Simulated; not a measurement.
# Levels of theory for the phonons of LiY (built on the sites of a database entry of ScAg), part 2 of 2

Aim: how much do the phonons of LiY (built on the sites of a database entry of ScAg) hang on the functional and the potentials, and what does each cost?

DFT PBEsol, scalar-relativistic, plane waves, PAW (the session's first sound run).

So far. Step 11 (Phonons at this level, cutoff 420 eV, level PBE+D4, PAW): The highest optical mode at the zone centre (no LO-TO term) is 330.5 cm⁻¹, -1.1 cm⁻¹ against the base run, at a volume +1.1 % from the base. Acoustic zeros apart, the lowest mode solved is real, 61.3 cm⁻¹. Step 12 (Relaxation at the next level, cutoff 1006.82 eV, level …): The volume is 24.98 Å³/atom, +0.1 % against the base level.

The structure was built from a prototype and need not be the compound's stable phase.

### 13. Phonons at this level, cutoff 1006.82 eV, level PBEsol, PseudoDojo NC

The input, input.yaml:

```yaml
crystal:
  lattice:
    - [3.6828437533, 0.0, 0.0]
    - [0.0, 3.6828437533, 0.0]
    - [0.0, 0.0, 3.6828437533]
  atoms:
    - { symbol: "Y", position: [0.5, 0.5, 0.5] }
    - { symbol: Li, position: [0.0, 0.0, 0.0] }
kpoints:
  mp_grid: { grid: [12, 12, 12] }
hamiltonian:
  xc: pbesol
  pseudopotentials: { kind: nc, accuracy: standard }
scf:
  occupations: { method: methfessel_paxton, width: 0.2 }
output:
  eigenvalues: true
phonons:
  method: dfpt
  qmesh: [2, 2, 2]
  temperatures: { t_max: 1000, t_step: 50 }
  qpath:
    path:
      - [[0.0, 0.0, 0.0], [0.0, 0.5, 0.0], [0.5, 0.5, 0.0], [0.0, 0.0, 0.0], [0.5, 0.5, 0.5], [0.0, 0.5, 0.0]]
      - [[0.5, 0.5, 0.5], [0.5, 0.5, 0.0]]
    npoints: 10
```

Command:

```
> dft run input.yaml --threads 8 --pin off --max-ram 14336MiB --backend cpu --events-out ev --progress --plain --runs-dir out
```

Wall time 34 s (8 threads of Arm Neoverse V2, shared host); peak memory 1.6 GiB.

The highest optical mode at the zone centre (no LO-TO term) is 331.4 cm⁻¹, -0.2 cm⁻¹ against the base run, at a volume +0.1 % from the base. Acoustic zeros apart, the lowest mode solved is real, 63.4 cm⁻¹.

### 14. Relaxation at the next level, cutoff 250 eV, level PBEsol, PAW, 250 eV

This rung keeps the level and lowers the cutoff, to see what a cheap basis costs in accuracy. The cell is relaxed at this level first, starting from the base cell; the level goes from PBEsol, PAW to PBEsol, PAW, 250 eV, with a cutoff of 250 eV.

This step: DFT PBEsol, scalar-relativistic, plane waves, PAW.

The input, input.yaml:

```yaml
crystal:
  lattice:
    - [3.6816033928, 0.0, 0.0]
    - [0.0, 3.6816033928, 0.0]
    - [0.0, 0.0, 3.6816033928]
  atoms:
    - { symbol: "Y", position: [0.5, 0.5, 0.5] }
    - { symbol: Li, position: [0.0, 0.0, 0.0] }
kpoints:
  mp_grid: { grid: [12, 12, 12] }
hamiltonian:
  xc: pbesol
scf:
  occupations: { method: methfessel_paxton, width: 0.2 }
output:
  forces: true
  stress: true
  eigenvalues: true
basis:
  ecutwfc: 250.0
relax:
  adjacent_minimum: "off"
  f_tol: 0.001
  max_steps: 60
  cell: { stress_tol: 0.01 }
```

It took 1.4 s on 8 threads; peak memory 0.32 GiB.

The volume is 24.98 Å³/atom, +0.1 % against the base level.

### 15. Phonons at this level, cutoff 250 eV, level PBEsol, PAW, 250 eV

input.yaml, the sections that differ from step 14:

```yaml
crystal:
  lattice:
    - [3.6830450997, 0.0, 0.0]
    - [0.0, 3.6830450997, 0.0]
    - [0.0, 0.0, 3.6830450997]
  atoms:
    - { symbol: "Y", position: [0.5, 0.5, 0.5] }
    - { symbol: Li, position: [0.0, 0.0, 0.0] }
output:
  eigenvalues: true
phonons:
  method: dfpt
  qmesh: [2, 2, 2]
  temperatures: { t_max: 1000, t_step: 50 }
  qpath:
    path:
      - [[0.0, 0.0, 0.0], [0.0, 0.5, 0.0], [0.5, 0.5, 0.0], [0.0, 0.0, 0.0], [0.5, 0.5, 0.5], [0.0, 0.5, 0.0]]
      - [[0.5, 0.5, 0.5], [0.5, 0.5, 0.0]]
    npoints: 10
# kpoints, hamiltonian, scf, basis: as in step 14
# relax: removed
```

Run time: 8.1 s. Hardware: 8 threads; peak memory 0.58 GiB.

The highest optical mode at the zone centre (no LO-TO term) is 328.2 cm⁻¹, -3.4 cm⁻¹ against the base run, at a volume +0.1 % from the base. Acoustic zeros apart, the lowest mode solved is real, 64.2 cm⁻¹.

### 16. The series together

Times are for 8 threads of Arm Neoverse V2, shared host. The series side by side:

```
no.                  level  highest optical mode at the zone centre (no LO-TO term) (cm⁻¹)  volume per atom (Å³)   time  memory (GiB)
  1            PBEsol, PAW                                                           331.6                 24.95   17 s          0.76
  2               LDA, PAW                                                           337.8                 23.83   17 s          0.73
  3               PBE, PAW                                                           323.0                 25.82   18 s          0.78
  4            PBE+D4, PAW                                                           330.5                 25.23   18 s          0.76
  5  PBEsol, PseudoDojo NC                                                           331.4                 24.98   34 s           1.6
  6    PBEsol, PAW, 250 eV                                                           328.2                 24.98  8.1 s          0.58
```

The runs together. Phonon density of states against wavenumber; read off at these points; values in 1/cm⁻¹/cell:

```
wavenumber (cm⁻¹)  PBEsol, PAW  LDA, PAW  PBE, PAW  PBE+D4, PAW  PBEsol, PseudoDojo NC  PBEsol, PAW, 250 eV
                2       1.0e-5    1.0e-5    1.0e-5       1.0e-5                 1.0e-5               1.0e-5
               18      0.00102   0.00105    9.8e-4       9.5e-4                0.00102              0.00102
               32      0.00431    0.0045   0.00411      0.00391                 0.0043              0.00433
               42      0.00811   0.00841   0.00788      0.00747                 0.0081              0.00821
               58       0.0185    0.0189    0.0188       0.0175                 0.0184               0.0189
               72       0.0708    0.0670    0.0707       0.0660                 0.0707               0.0745
               78       0.0768    0.0762    0.0789       0.0756                 0.0769               0.0782
               88       0.0680    0.0714    0.0768       0.0518                 0.0677               0.0760
               92        0.081    0.0792    0.0709       0.0935                 0.0815               0.0727
               98       0.0321    0.0314    0.0302       0.0404                 0.0321               0.0302
              112       0.0120    0.0119    0.0114       0.0128                 0.0120               0.0114
              128      0.00423   0.00459   0.00277      0.00472                0.00421              0.00351
              142            0         0         0            0                      0                    0
              152            0         0         0            0                      0                    0
              168            0         0         0            0                      0                    0
              182            0         0         0            0                      0                    0
              198            0         0         0            0                      0                    0
              208            0         0         0            0                      0                    0
              222            0         0         0            0                      0                    0
              238            0         0         0            0                      0                    0
              252            0         0    5.4e-4            0                      0                    0
              262      0.00324   0.00136    0.0474       0.0083                0.00313               0.0192
              272       0.0618    0.0515    0.0465       0.0642                 0.0615                 0.06
              278       0.0580    0.0626    0.0386       0.0508                 0.0585               0.0406
              292       0.0321    0.0306    0.0312       0.0320                 0.0323               0.0328
              308       0.0347    0.0301    0.0387       0.0341                 0.0347               0.0339
              318       0.0425    0.0343    0.0708       0.0429                 0.0428               0.0478
              328       0.0696    0.0568    0.0168       0.0661                 0.0689               0.0430
              332       0.0245    0.0636   0.00877       0.0205                 0.0235               0.0152
              348            0   0.00527         -            -                      0                    -
```

The runs together, line C_V. Table of C_V by temperature; values in J/mol-atom/K:

```
temperature (K)  PBEsol, PAW  LDA, PAW  PBE, PAW  PBE+D4, PAW  PBEsol, PseudoDojo NC  PBEsol, PAW, 250 eV
              0            0         0         0            0                      0                    0
             50         8.27      8.25      8.36         8.19                   8.27                 8.32
            100         14.3      14.2      14.5         14.3                   14.3                 14.4
            150         18.3      18.2      18.5         18.3                   18.3                 18.4
            200         20.7      20.6      20.8         20.7                   20.7                 20.7
            250         22.0      21.9      22.1         22.0                   22.0                 22.1
            300         22.8      22.8      22.9         22.8                   22.8                 22.9
            350         23.3      23.3      23.4         23.3                   23.3                 23.4
            400         23.7      23.7      23.7         23.7                   23.7                 23.7
            450         23.9      23.9      24.0         23.9                   23.9                 24.0
            500         24.1      24.1      24.2         24.1                   24.1                 24.1
            550         24.3      24.2      24.3         24.3                   24.3                 24.3
            600         24.4      24.4      24.4         24.4                   24.4                 24.4
            650         24.5      24.4      24.5         24.5                   24.5                 24.5
            700         24.5      24.5      24.5         24.5                   24.5                 24.5
            750         24.6      24.6      24.6         24.6                   24.6                 24.6
            800         24.6      24.6      24.6         24.6                   24.6                 24.6
            850         24.7      24.6      24.7         24.7                   24.7                 24.7
            900         24.7      24.7      24.7         24.7                   24.7                 24.7
            950         24.7      24.7      24.7         24.7                   24.7                 24.7
           1000         24.7      24.7      24.7         24.7                   24.7                 24.7
```

### 17. The ladder

All rungs together, with their cost.

Cost is the CPU time of the rung's last relaxation and its phonon run. Ladder, by row:

```
                level  volume (Å³/atom)  gap on mesh (eV)  highest optical mode at Γ (cm⁻¹)  lowest solved mode, acoustic zeros apart (cm⁻¹)  highest frequency (cm⁻¹)  zero-point energy (eV/cell)  mean ε∞  core-minutes
          PBEsol, PAW             24.95                 0                             331.6                                             63.4                     344.6                      0.07107        –           2.2
             LDA, PAW             23.83                 0                             337.8                                             65.7                     350.7                      0.07168        –           2.2
             PBE, PAW             25.82                 0                               323                                             60.8                     337.3                      0.06951        –           2.3
          PBE+D4, PAW             25.23                 0                             330.5                                             61.3                     344.1                      0.07105        –           2.3
PBEsol, PseudoDojo NC             24.98                 0                             331.4                                             63.4                     344.4                      0.07105        –           4.6
  PBEsol, PAW, 250 eV             24.98                 0                             328.2                                             64.2                       342                       0.0703        –             1
```

### 18. Results

| Property | Result |
| --- | --- |
| highest optical mode at the zone centre (no LO-TO term), PBEsol, PAW | 332 cm⁻¹ |
| highest optical mode at the zone centre (no LO-TO term), LDA, PAW | 338 cm⁻¹ |
| highest optical mode at the zone centre (no LO-TO term), PBE, PAW | 323 cm⁻¹ |
| highest optical mode at the zone centre (no LO-TO term), PBE+D4, PAW | 330 cm⁻¹ |
| highest optical mode at the zone centre (no LO-TO term), PBEsol, PseudoDojo NC | 331 cm⁻¹ |
| highest optical mode at the zone centre (no LO-TO term), PBEsol, PAW, 250 eV | 328 cm⁻¹ |

Across the rungs the highest optical mode at the zone centre (no LO-TO term) spans 323 cm⁻¹ (PBE, PAW) to 338 cm⁻¹ (LDA, PAW), a spread of 4.4 % of the base value, while the cell spans 23.83 (LDA, PAW) to 25.82 Å³/atom (PBE, PAW). The phonon runs cost from 52 s (PBEsol, PAW, 250 eV) to 4.3 min (PBEsol, PseudoDojo NC) of CPU time. With no gap, or one that is small against the smearing, the frequencies hang on the k mesh and the smearing, most of all near Kohn anomalies. The program warns that a cutoff lies under the one recommended for the potentials. In the phonons the program treats the change of the C6 weights of the dispersion term with coordination only in part. The starting cell was built on a prototype and not taken from a measurement, so the phase need not exist. These are harmonic frequencies at zero temperature: anharmonic shifts, linewidths and thermal expansion are left out.

[Logs are printed without paths, hosts, clocks, repeated set-up lines and the standing remarks that a program may print on its own settings, such as how far it seeks lower states.]

[Hosts, paths, dates, database ids (printed as entryN), source tags and the programs' standing remarks are cut or masked in the printed files.]
